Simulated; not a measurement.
# BeCd (built on the sites of a database entry of BaZn), mode at q = (0, -0.5, -0.5) of 136.8i cm⁻¹, pattern of space group no. 65: energy from the parent against largest atomic shift, fitted and tested on a withheld row

System: BeCd (built on the sites of a database entry of BaZn), mode at q = (0, -0.5, -0.5) of 136.8i cm⁻¹, pattern of space group no. 65, 2 Be and 2 Cd in the cell. Cell as run: a = 3.061, b = 4.328, c = 4.328 Å, angles 90.0, 90.0, 90.0°, 4 atoms. From the study “What BeCd (built on the sites of a database entry of BaZn) distorts into”.

Method: DFT PBEsol, scalar-relativistic, plane waves, PseudoDojo norm-conserving pseudopotentials. Settings shared by all rows: cutoff 1387.78 eV, Methfessel-Paxton occupations, smearing width 0.2 eV. Each path keeps the symmetry of its pattern, so a lower phase may lie along a pattern not tried. The q mesh stands for a supercell only 6.1 Å across, so branches between the solved wavevectors are rough. The starting cell was built on a prototype and not taken from a measurement, so the phase need not exist.

Results; the value marked ? is withheld:

| largest atomic shift (Å) | energy from the parent (meV/atom) |
| --- | --- |
| 0 | 0.0 |
| 0.04 | -0.5 |
| 0.08 | -2.0 |
| 0.14 | -5.7 |
| 0.22 | -11.8 |
| 0.32 | -16.8 |
| 0.45 | -1.8 |
| 0.6 | ? |

**Question.** What energy from the parent should the row at largest atomic shift = 0.6 Å hold? Fit a suitable law to the other rows.

**Law.** Measured from the parent, where it is zero, the energy is expanded in even powers of the amplitude, as for a mode whose two signs are alike. In symbols, E = c2 u² + c4 u⁴ + c6 u⁶, with energy from the parent in meV/atom.

**Fit.** Least squares on 6 rows gives c2 = -316.177, c4 = 1455.78 and c6 = 304.5.

| largest atomic shift (Å) | computed | fit | computed − fit |
| --- | --- | --- | --- |
| 0.04 | -0.5 | -0.50 | 0.00 |
| 0.08 | -2.0 | -1.96 | -0.04 |
| 0.14 | -5.7 | -5.64 | -0.06 |
| 0.22 | -11.8 | -11.86 | 0.06 |
| 0.32 | -16.8 | -16.78 | -0.02 |
| 0.45 | -1.8 | -1.80 | 0.00 |

The quadratic term is negative, so the parent is unstable along this mode; the fit's minimum lies at u = 0.324 Å, 16.8 meV/atom down.

**Prediction.** At largest atomic shift = 0.6 Å the law predicts 89.05 meV/atom. The computed value is 104.3 meV/atom, 15.25 above the prediction (17.1 % of it). The row lies beyond the fitted rows, so this is an extrapolation. The miss is 390 times the rms residual of the fit, 0.04.

So the prediction fails: the law follows the fitted rows but not this one.

Wall times in the study that this comes from, which may hold more runs than are used here (PBEsol, BeCd, cutoff 1387.8 eV), all on 4 threads of Arm Neoverse N1, shared host:

| run | atoms | k-mesh | q-mesh | runs | wall time |
| --- | --- | --- | --- | --- | --- |
| SCF | 2 | 6×6×6 | – | 1 | 1.4 s |
| cell relaxation | 2 | 14×14×14 | – | 1 | 33 s |
| cell relaxation | 2 | 16×16×16 | – | 1 | 40 s |
| DFPT phonons | 2 | 16×16×16 | – | 1 | 1.9 min |
| DFPT phonons | 2 | 16×16×16 | 2×2×2 | 1 | 7 min |
| SCF | 4 | 14×10×10 | – | 16 | 26 to 77 s each |
| cell relaxation | 4 | 14×10×10 | – | 1 | 12 min |
| cell relaxation | 4 | 10×14×8 | – | 1 | 4.5 min |
| DFPT phonons | 4 | 10×14×8 | – | 1 | 10 min |

[Hosts, paths, dates, database ids (printed as entryN), source tags and the programs' standing remarks are cut or masked in the printed files.]
